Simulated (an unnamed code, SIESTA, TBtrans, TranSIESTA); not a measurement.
# Al(111) with the stacking steps - + + -: electron transport

Which level of theory is enough for the transmission of Al(111) with the stacking steps - + + -? The current runs along the third cell vector; the first and last atoms are layers of the leads.

Main program and level: SIESTA 5.4.2, TranSIESTA 5.4.2, TBtrans 5.4.2 and the unnamed code; PBE, numerical atomic orbitals (DZP), PseudoDojo norm-conserving files converted to PSML; other levels are named step by step, in the first sound run; inputs show where later runs differ.

This is a report of a sequence of runs, with most program output left out.

## 1. The structure

The cell holds 16 atoms: 16 Al. Its edges and angles: a = 2.857 Å, b = 2.857 Å, c = 37.320 Å, α = 90.0°, β = 90.0°, γ = 60.0°. Regions: left electrode layer, 3 atoms (3 Al); scattering region, 10 atoms (10 Al); right electrode layer, 3 atoms (3 Al). The structure's axis is c.

Structure file:

```xyz
16
Lattice="2.8567 0.0000 0.0000 1.4284 2.4740 0.0000 0.0000 0.0000 37.3199" Properties=species:S:1:pos:R:3 pbc="T T T"
Al    0.0000    0.0000    1.1662
Al    1.4284    0.8247    3.4987
Al    2.8567    1.6493    5.8312
Al    0.0000    0.0000    8.1637
Al    1.4284    0.8247   10.4962
Al    2.8567    1.6493   12.8287
Al    1.4284    0.8247   15.1612
Al    2.8567    1.6493   17.4937
Al    0.0000    0.0000   19.8262
Al    2.8567    1.6493   22.1587
Al    0.0000    0.0000   24.4912
Al    1.4284    0.8247   26.8237
Al    2.8567    1.6493   29.1562
Al    0.0000    0.0000   31.4887
Al    1.4284    0.8247   33.8212
Al    2.8567    1.6493   36.1537
```

## 2. The electrode

The half-infinite leads enter through self-energies, which come from the Hamiltonian of one bulk principal layer. This run also gives the lead's Fermi level, to which the junction is matched.

ELEC.fdf reads:

```
SystemLabel ELEC
NumberOfAtoms 3
NumberOfSpecies 1
%block ChemicalSpeciesLabel
  1 13 Al
%endblock ChemicalSpeciesLabel
LatticeConstant 1.0 Ang
%block LatticeVectors
  2.856711 0.000000 0.000000
  1.428356 2.473985 0.000000
  0.000000 0.000000 6.997485
%endblock LatticeVectors
AtomicCoordinatesFormat Ang
%block AtomicCoordinatesAndAtomicSpecies
  0.000000 0.000000 1.166248 1
  1.428356 0.824662 3.498743 1
  2.856711 1.649323 5.831238 1
%endblock AtomicCoordinatesAndAtomicSpecies
XC.Functional GGA
XC.Authors PBE
PAO.BasisSize DZP
PAO.EnergyShift 0.01 Ry
PAO.SplitNorm 0.15
Mesh.Cutoff 250 Ry
ElectronicTemperature 300 K
Spin non-polarized
MaxSCFIterations 200
SCF.MustConverge true
SCF.DM.Tolerance 0.0001
SCF.H.Tolerance 0.001 eV
SCF.Mixer.Method Pulay
SCF.Mixer.Weight 0.05
SCF.Mixer.History 10
WriteMullikenPop 1
%block kgrid.MonkhorstPack
  10 0 0 0.0
  0 10 0 0.0
  0 0 14 0.0
%endblock kgrid.MonkhorstPack
Diag.ParallelOverK true
TS.HS.Save true
TS.DE.Save true
```

Started as:

```sh
OMP_NUM_THREADS=1 mpirun -n 4 siesta ELEC.fdf > dzp.lead.out
```

On 4 MPI ranks of Arm Neoverse V2, shared host.

This step gave:

```yaml
free_energy: -188.9256 eV
fermi_energy: -4.557 eV
orbitals: 39
largest_coupling_past_the_next_principal_layer: 1.08e-7 eV
```

SIESTA lists orbital radii in bohr. The longest on the lead's atoms, 7.97 bohr, is 4.22 Å, so two such orbitals overlap up to 8.43 Å; the nearest atoms of layers two apart are 9.47 Å apart. The projectors of the pseudopotentials let the Hamiltonian reach a little farther than the overlap.

A principal layer may touch only the next one. The stored Hamiltonian's elements past the next layer are 1.1e-7 eV at most, small enough to leave out.

## 3. Self-consistent junction, 0 V, case PBE, DZP

This step: PBE, numerical atomic orbitals (DZP), PseudoDojo norm-conserving files converted to PSML; open system by non-equilibrium Green functions (TranSIESTA 5.4.2).

The scattering region is made self-consistent with the leads attached; the density comes from a contour in the complex plane, and the charge is free to flow in or out.

DEV.fdf reads:

```
SystemLabel DEV
NumberOfAtoms 16
NumberOfSpecies 1
%block ChemicalSpeciesLabel
  1 13 Al
%endblock ChemicalSpeciesLabel
LatticeConstant 1.0 Ang
%block LatticeVectors
  2.856711 0.000000 0.000000
  1.428356 2.473985 0.000000
  0.000000 0.000000 37.319921
%endblock LatticeVectors
AtomicCoordinatesFormat Ang
%block AtomicCoordinatesAndAtomicSpecies
  0.000000 0.000000 1.166248 1
  1.428356 0.824662 3.498743 1
  2.856711 1.649323 5.831238 1
  0.000000 0.000000 8.163733 1
  1.428356 0.824662 10.496228 1
  2.856711 1.649323 12.828723 1
  1.428356 0.824662 15.161218 1
  2.856711 1.649323 17.493713 1
  0.000000 0.000000 19.826208 1
  2.856711 1.649323 22.158703 1
  0.000000 0.000000 24.491198 1
  1.428356 0.824662 26.823694 1
  2.856711 1.649323 29.156189 1
  0.000000 0.000000 31.488684 1
  1.428356 0.824662 33.821179 1
  2.856711 1.649323 36.153674 1
%endblock AtomicCoordinatesAndAtomicSpecies
XC.Functional GGA
XC.Authors PBE
PAO.BasisSize DZP
PAO.EnergyShift 0.01 Ry
PAO.SplitNorm 0.15
Mesh.Cutoff 250 Ry
ElectronicTemperature 300 K
Spin non-polarized
MaxSCFIterations 200
SCF.MustConverge true
SCF.DM.Tolerance 0.002
SCF.H.Tolerance 0.03 eV
TS.SCF.DM.Tolerance 0.0001
TS.SCF.H.Tolerance 2.205e-04 Ry
SCF.Mixer.Method Pulay
SCF.Mixer.Weight 0.05
SCF.Mixer.History 10
WriteMullikenPop 1
%block kgrid.MonkhorstPack
  10 0 0 0.0
  0 10 0 0.0
  0 0 2 0.0
%endblock kgrid.MonkhorstPack
%block TS.Elecs
  Left
  Right
%endblock TS.Elecs
%block TS.Elec.Left
  HS ELEC.TSHS
  DM-init bulk
  chemical-potential Left
  semi-inf-direction -A3
  electrode-position 1
  bulk true
  Eta 0.0001 eV
  Out-of-core true
  tbt.Out-of-core false
%endblock TS.Elec.Left
%block TS.Elec.Right
  HS ELEC.TSHS
  DM-init bulk
  chemical-potential Right
  semi-inf-direction +A3
  electrode-position end -1
  bulk true
  Eta 0.0001 eV
  Out-of-core true
  tbt.Out-of-core false
%endblock TS.Elec.Right
%block TS.ChemPots
  Left
  Right
%endblock TS.ChemPots
%block TS.ChemPot.Left
  mu V/2
  contour.eq
    begin
      C-Left
      T-Left
    end
%endblock TS.ChemPot.Left
%block TS.Contour.C-Left
  part circle
  from -30.0 eV + V/2 to -10 kT + V/2
  points 25
  method g-legendre
%endblock TS.Contour.C-Left
%block TS.Contour.T-Left
  part tail
  from prev to inf
  points 10
  method g-fermi
%endblock TS.Contour.T-Left
%block TS.ChemPot.Right
  mu -V/2
  contour.eq
    begin
      C-Right
      T-Right
    end
%endblock TS.ChemPot.Right
%block TS.Contour.C-Right
  part circle
  from -30.0 eV - V/2 to -10 kT - V/2
  points 25
  method g-legendre
%endblock TS.Contour.C-Right
%block TS.Contour.T-Right
  part tail
  from prev to inf
  points 10
  method g-fermi
%endblock TS.Contour.T-Right
TS.Elecs.Neglect.Principal true
TS.Contours.Eq.Pole 2.5 eV
%block TS.Contours.nEq
  neq
%endblock TS.Contours.nEq
%block TS.Contour.nEq.neq
  part line
  from -|V|/2 - 5 kT to |V|/2 + 5 kT
  delta 0.02 eV
  method mid-rule
%endblock TS.Contour.nEq.neq
Diag.ParallelOverK true
SaveElectrostaticPotential true
DM.UseSaveDM true
SolutionMethod transiesta
TS.Voltage 0 eV
TS.SCF.dQ.Converge false
TS.Contours.nEq.Eta 0.005 eV
```

Started as:

```sh
OMP_NUM_THREADS=1 mpirun -n 4 siesta DEV.fdf > dzp.scf0.out
```

Numbers from this step:

* orbitals: 208
* excess charge of the open region: -0.00129 e

The open region is not held to a fixed charge; it ends 0.0013 electron under neutrality, which is small.

## 4. Transmission at zero bias, case PBE, DZP

This step: PBE, numerical atomic orbitals (DZP), PseudoDojo norm-conserving files converted to PSML; open system by non-equilibrium Green functions (TBtrans 5.4.2).

With the Hamiltonian fixed, the transmission follows on an energy grid along the real axis; no further self-consistency is needed.

TBT.fdf reads:

```
TS.Voltage 0 eV
%block TBT.k
  18 0 0 0.0
  0 18 0 0.0
  0 0 1 0.0
%endblock TBT.k
%block TBT.Contour.line
  from -1.02 eV to 1.02 eV
  delta 0.04 eV
  method mid-rule
%endblock TBT.Contour.line
TBT.T.Bulk true
TBT.DOS.Gf true
TBT.T.Eig 0
TBT.Elecs.Eta 0.0001 eV
%include DEV.fdf
```

Started as:

```sh
OMP_NUM_THREADS=1 mpirun -n 4 tbtrans TBT.fdf > dzp.tbt0.out
```

Hardware: 4 MPI ranks.

Numbers from this step:

```
transmission at the Fermi level : 1.046
open channels of the lead       : 1.299
conductance                     : 1.062 G₀
conductance per area            : 1.16e15 S/m²
```

One spin. Table of transmission by energy, zero at the Fermi level:

```csv
energy (eV),transmission
-1.000,1.06
-0.920,1.06
-0.800,1.07
-0.760,1.08
-0.720,1.07
-0.600,1.03
-0.520,0.997
-0.440,1.02
-0.400,1.03
-0.320,1.04
-0.240,1.04
-0.160,1.03
-0.080,1.08
-0.040,1.07
0.000,1.05
0.040,1.06
0.160,1.10
0.240,1.11
0.320,1.12
0.440,1.16
0.520,1.16
0.600,1.18
0.680,1.19
0.720,1.16
0.800,1.18
0.920,1.22
1.000,1.22
```

At the mean Fermi level; k in fractions of b1, b2. Transmission by k, the first 40 of 164 rows:

```csv
k1,k2,weight,t
-0.4444,4.23e-17,0.006173,0.9962
-0.3889,6.64e-17,0.006173,1.403
-0.3333,4.05e-17,0.006173,0.6619
-0.2778,2.93e-17,0.006173,0.9992
-0.2222,2.11e-17,0.006173,0.9999
-0.1667,2.03e-17,0.006173,0.9999
-0.1111,1.06e-17,0.006173,0.9999
-0.05556,5.28e-18,0.006173,0.9999
0,0,0.003086,0.9999
0.5,-4.75e-17,0.003086,1.664
-0.4444,0.05556,0.006173,1.627
-0.3889,0.05556,0.006173,1.484
-0.3333,0.05556,0.006173,1.258
-0.2778,0.05556,0.006173,0.945
-0.2222,0.05556,0.006173,0.9998
-0.1667,0.05556,0.006173,0.9999
-0.1111,0.05556,0.006173,0.9999
-0.05556,0.05556,0.006173,0.9999
0,0.05556,0.006173,0.9999
0.05556,0.05556,0.006173,0.9999
0.1111,0.05556,0.006173,0.9999
0.1667,0.05556,0.006173,0.9999
0.2222,0.05556,0.006173,0.9999
0.2778,0.05556,0.006173,0.9998
0.3333,0.05556,0.006173,0.9448
0.3889,0.05556,0.006173,1.258
0.4444,0.05556,0.006173,1.484
0.5,0.05556,0.006173,1.627
-0.4444,0.1111,0.006173,1.622
-0.3889,0.1111,0.006173,0.8823
-0.3333,0.1111,0.006173,1.361
-0.2778,0.1111,0.006173,0.6596
-0.2222,0.1111,0.006173,0.9998
-0.1667,0.1111,0.006173,0.9999
-0.1111,0.1111,0.006173,0.9999
-0.05556,0.1111,0.006173,0.9999
0,0.1111,0.006173,0.9999
0.05556,0.1111,0.006173,0.9999
0.1111,0.1111,0.006173,0.9999
0.1667,0.1111,0.006173,0.9999
```

Mulliken DOS an atom, one spin over height of the atomic layer and energy from the Fermi level.

Values in states/eV, 22 rows by 10 columns, each cell a mean:
```
0.225 0.220 0.203 0.201 0.185 0.201 0.203 0.217 0.240 0.234
0.248 0.254 0.274 0.318 0.306 0.318 0.274 0.250 0.267 0.253
0.194 0.198 0.190 0.185 0.174 0.185 0.191 0.195 0.202 0.187
0.173 0.174 0.164 0.165 0.163 0.165 0.164 0.171 0.182 0.171
0.169 0.171 0.161 0.160 0.158 0.160 0.161 0.168 0.180 0.171
0.177 0.196 0.206 0.217 0.224 0.217 0.206 0.193 0.189 0.180
0.184 0.198 0.199 0.198 0.190 0.198 0.199 0.195 0.198 0.184
0.189 0.214 0.226 0.226 0.199 0.226 0.226 0.212 0.206 0.187
0.170 0.180 0.181 0.175 0.159 0.175 0.181 0.177 0.186 0.169
0.176 0.187 0.187 0.179 0.162 0.179 0.187 0.185 0.194 0.179
0.181 0.203 0.204 0.191 0.173 0.191 0.204 0.201 0.200 0.187
0.177 0.186 0.182 0.197 0.192 0.196 0.182 0.184 0.197 0.176
0.190 0.196 0.207 0.204 0.205 0.204 0.207 0.194 0.214 0.193
0.160 0.173 0.176 0.178 0.177 0.178 0.176 0.171 0.179 0.159
0.254 0.306 0.362 0.330 0.339 0.330 0.362 0.303 0.292 0.225
0.208 0.227 0.235 0.223 0.225 0.223 0.234 0.223 0.240 0.223
0.148 0.169 0.178 0.177 0.179 0.177 0.178 0.167 0.169 0.157
0.163 0.206 0.227 0.239 0.217 0.239 0.227 0.205 0.187 0.163
0.172 0.207 0.211 0.217 0.196 0.217 0.211 0.206 0.200 0.175
0.174 0.212 0.220 0.214 0.211 0.214 0.220 0.210 0.202 0.175
0.167 0.209 0.228 0.227 0.226 0.227 0.228 0.208 0.193 0.160
0.133 0.157 0.155 0.153 0.152 0.153 0.155 0.155 0.155 0.134
```
Columns: height of the atomic layer (Å) from 8.16 to 29.2; rows upwards: energy from the Fermi level (eV) from -1 to 1.

One spin. The open channels of the lead by energy, zero at the Fermi level:

energy (eV), open channels of the lead and a bar from the least value:
```
   -1.000       1.24 ###
   -0.920       1.21 
   -0.800       1.24 ###
   -0.720       1.28 ######
   -0.600       1.24 ###
   -0.520       1.24 ###
   -0.440       1.28 ######
   -0.320       1.28 ######
   -0.240       1.28 ######
   -0.160       1.34 ##########
   -0.040       1.37 #############
    0.000       1.30 #######
    0.040       1.30 #######
    0.160       1.41 ################
    0.240       1.43 #################
    0.320       1.43 #################
    0.440       1.48 #####################
    0.520       1.48 #####################
    0.600       1.48 #####################
    0.720       1.45 ###################
    0.800       1.48 #####################
    0.920       1.60 ##############################
    1.000       1.54 ##########################
```

One spin; device region. Table of density of states, device by energy, zero at the Fermi level; read off at these points:

energy (eV), density of states, device (states/eV) and a bar from the least value:
```
   -1.000       1.52 
   -0.960       1.49 
   -0.880       1.54 
   -0.840       3.53 ###############
   -0.800       1.78 ##
   -0.720       1.81 ##
   -0.680       2.02 ####
   -0.640       2.76 ##########
   -0.560       1.70 ##
   -0.520       1.71 ##
   -0.440       1.92 ###
   -0.400       1.93 ###
   -0.360       5.45 ##############################
   -0.280       1.82 ###
   -0.240       1.73 ##
   -0.200       1.67 #
   -0.120       2.08 #####
   -0.080       1.88 ###
   -0.040       1.90 ###
    0.000       1.79 ##
    0.040       2.18 #####
    0.080       1.73 ##
    0.120       1.84 ###
    0.200       1.71 ##
    0.240       1.69 ##
    0.280       1.96 ####
    0.360       2.37 #######
    0.400       1.99 ####
    0.440       1.78 ##
    0.520       2.03 ####
    0.560       1.69 ##
    0.640       1.65 #
    0.680       1.69 ##
    0.720       1.70 ##
    0.800       1.95 ####
    0.840       2.00 ####
    0.880       3.56 ################
    0.960       2.13 #####
    1.000       2.07 ####
```

The conductance is 1.06 G0. By hand: With G0 = 2e²/h = 77.48 µS, G = 1.06 × 77.48 µS = 82.3 µS, a resistance of 12.2 kΩ a cell. Per area that is a resistance of 8.6e-4 Ω µm², or 0.173 fΩ m² once the contact resistance of the lead's 1.330 channels (thermal mean) is taken off.

## 5. The same cell by plane waves

This step: PBE, plane waves with PAW; transmission by layers (unnamed code).

Plane waves have no basis tied to the atoms, so this run checks the orbital bases from outside. It uses PAW potentials and a periodic cell whose end atoms stand for the leads. Level: PBE, plane waves with PAW; transmission by layers.

input.yaml reads:

```yaml
crystal:
  lattice:
    - [2.856711396, 0.0, 0.0]
    - [1.428355698, 2.4739846402, 0.0]
    - [0.0, 0.0, 37.3199214004]
  atoms:
    - { symbol: Al, position: [0.0, 0.0, 0.03125] }
    - { symbol: Al, position: [0.333333333, 0.333333333, 0.09375] }
    - { symbol: Al, position: [0.666666667, 0.666666667, 0.15625] }
    - { symbol: Al, position: [0.0, 0.0, 0.21875] }
    - { symbol: Al, position: [0.333333333, 0.333333333, 0.28125] }
    - { symbol: Al, position: [0.666666667, 0.666666667, 0.34375] }
    - { symbol: Al, position: [0.333333333, 0.333333333, 0.40625] }
    - { symbol: Al, position: [0.666666667, 0.666666667, 0.46875] }
    - { symbol: Al, position: [0.0, 0.0, 0.53125] }
    - { symbol: Al, position: [0.666666667, 0.666666667, 0.59375] }
    - { symbol: Al, position: [0.0, 0.0, 0.65625] }
    - { symbol: Al, position: [0.333333333, 0.333333333, 0.71875] }
    - { symbol: Al, position: [0.666666667, 0.666666667, 0.78125] }
    - { symbol: Al, position: [0.0, 0.0, 0.84375] }
    - { symbol: Al, position: [0.333333333, 0.333333333, 0.90625] }
    - { symbol: Al, position: [0.666666667, 0.666666667, 0.96875] }
kpoints:
  mp_grid: { grid: [10, 10, 1] }
hamiltonian:
  xc: pbe
scf:
  occupations: { method: fermi_dirac, width: 0.05 }
output:
  transmission: { leads: [[0, 3]], e_range: [-1.0, 1.0], de: 0.04, kmesh: [18, 18] }
  write_potential: true
  write_density: true
  volumetric_format: npy
```

Started as:

```sh
dft run input.yaml --threads 4 --pin off --max-ram 8192MiB --backend cpu --events-out ev --progress --plain --runs-dir out
```

Elapsed: 24 s, on 4 threads; peak memory 0.62 GiB.

Numbers from this step:

```yaml
free_energy: -8599.8760 eV
transmission_at_the_fermi_level: 1.076
```

One spin. Transmission against energy, zero at the Fermi level:

```csv
energy (eV),transmission
-1.000,1.05
-0.920,1.06
-0.840,1.06
-0.800,1.03
-0.720,1.08
-0.600,1.05
-0.520,1.01
-0.440,1.02
-0.320,1.03
-0.240,1.06
-0.160,1.04
-0.040,1.09
0.000,1.08
0.040,1.04
0.160,1.10
0.240,1.12
0.320,1.12
0.440,1.16
0.520,1.17
0.600,1.19
0.720,1.20
0.800,1.19
0.920,1.24
1.000,1.23
```

One spin. The open channels of the lead by energy, zero at the Fermi level:

energy (eV), open channels of the lead and a bar from the least value:
```
   -1.000       1.23 #
   -0.920       1.24 ###
   -0.800       1.21 
   -0.720       1.28 ######
   -0.600       1.24 ###
   -0.520       1.24 ###
   -0.440       1.26 ####
   -0.320       1.24 ###
   -0.240       1.32 #########
   -0.160       1.30 #######
   -0.040       1.37 #############
    0.000       1.37 #############
    0.040       1.30 #######
    0.160       1.37 #############
    0.240       1.43 #################
    0.320       1.43 #################
    0.440       1.52 ########################
    0.520       1.48 #####################
    0.600       1.48 #####################
    0.720       1.48 #####################
    0.800       1.48 #####################
    0.920       1.60 ##############################
    1.000       1.54 ##########################
```

The transmission at the Fermi level is 1.08.

At the Fermi level the transmission is 1.08.

## 6. Self-consistent junction, 0 V, case basis DZ

This step: PBE, numerical atomic orbitals (DZ), PseudoDojo norm-conserving files converted to PSML; open system by non-equilibrium Green functions (TranSIESTA 5.4.2).

Changed here: basis DZ. A smaller basis is cheaper as a rule and a larger one more complete; the conductance shows what that is worth. The electrode was run again at this level first.

DEV.fdf: that of step 3 with these lines changed.

```diff
@@ -33,3 +33,3 @@
 XC.Authors PBE
-PAO.BasisSize DZP
+PAO.BasisSize DZ
 PAO.EnergyShift 0.01 Ry
```

Started as:

```sh
OMP_NUM_THREADS=1 mpirun -n 4 siesta DEV.fdf > dz.scf0.out
```

The open region is not held to a fixed charge; it ends 0.0023 electron over neutrality, which is small.

## 7. Transmission at zero bias, case basis DZ

This step: PBE, numerical atomic orbitals (DZ), PseudoDojo norm-conserving files converted to PSML; open system by non-equilibrium Green functions (TBtrans 5.4.2).

TBT.fdf is that of step 4.

Started as:

```sh
OMP_NUM_THREADS=1 mpirun -n 4 tbtrans TBT.fdf > dz.tbt0.out
```

One spin. Table of transmission by energy, zero at the Fermi level:

```csv
energy (eV),transmission
-1.000,0.954
-0.920,0.951
-0.880,0.985
-0.840,0.990
-0.800,0.987
-0.720,0.947
-0.640,0.951
-0.600,0.969
-0.520,0.936
-0.440,0.935
-0.360,0.979
-0.320,0.995
-0.240,1.01
-0.160,0.978
-0.120,0.983
-0.040,0.995
0.000,0.993
0.040,0.978
0.120,1.03
0.160,1.06
0.240,1.07
0.320,1.09
0.360,1.09
0.440,1.13
0.520,1.11
0.600,1.13
0.640,1.11
0.720,1.11
0.800,1.13
0.880,1.12
0.920,1.15
1.000,1.19
```

The conductance is 0.991 G0, 6.7 % under that of the case PBE, DZP. Per area that is a resistance of 9.2e-4 Ω µm², or 0.247 fΩ m² once the contact resistance of the lead's 1.353 channels (thermal mean) is taken off.

## 8. Self-consistent junction, 0 V

This step: PBE, numerical atomic orbitals (TZP), PseudoDojo norm-conserving files converted to PSML; open system by non-equilibrium Green functions (TranSIESTA 5.4.2).

Changed here: basis TZP, energy shift 0.002 Ry. A smaller basis is cheaper as a rule and a larger one more complete; the conductance shows what that is worth. The electrode was run again at this level first.

DEV.fdf: that of step 6 with these lines changed.

```diff
@@ -33,4 +33,4 @@
 XC.Authors PBE
-PAO.BasisSize DZ
-PAO.EnergyShift 0.01 Ry
+PAO.BasisSize TZP
+PAO.EnergyShift 0.002 Ry
 PAO.SplitNorm 0.15
```

Started as:

```sh
OMP_NUM_THREADS=1 mpirun -n 4 siesta DEV.fdf > long.scf0.out
```

The run finished with changed settings (basis = "TZP" and shift = 0.002); it serves as a test.

The cycle met its tolerances with 31 electrons missing, so this case is not a sound solution and its transmission is not used. The charge balance is the check that shows it.

The two runs compared:

```csv
quantity,this run,sound run,difference
orbitals,272,208,64
excess charge of the open region (e),-30.8,-0.00129,-30.8
```

One result that differs is the excess charge of the open region, -30.8 e against -0.00129 e.

## 9. Transmission at zero bias

This step: PBE, numerical atomic orbitals (TZP), PseudoDojo norm-conserving files converted to PSML; open system by non-equilibrium Green functions (TBtrans 5.4.2).

TBT.fdf is that of step 7.

Started as:

```sh
OMP_NUM_THREADS=1 mpirun -n 4 tbtrans TBT.fdf > long.tbt0.out
```

Hardware: 4 MPI ranks.

The run finished with changed settings (basis = "TZP" and shift = 0.002); it serves as a test.

The cycle met its tolerances with 31 electrons missing, so this case is not a sound solution and its transmission is not used. The charge balance is the check that shows it.

The two runs compared:

```csv
quantity,this run,sound run,difference
transmission at the Fermi level,9.504e-5,1.0462,-1.05
open channels of the lead,1.9187,1.2991,0.620
conductance (G₀),1.073e-4,1.0622,-1.06
conductance per area (S/m²),1.176e11,1.164e15,-1.2e15
```

The two runs differ clearly in the transmission at the Fermi level: 9.5e-5 against 1.05.

(Continued in part 2 of 2.)

[Logs are printed without paths, hosts, clocks, repeated set-up lines and the standing remarks that a program may print on its own settings, such as how far it seeks lower states.]

[Hosts, paths, dates, database ids (printed as entryN), source tags and the programs' standing remarks are cut or masked in the printed files.]
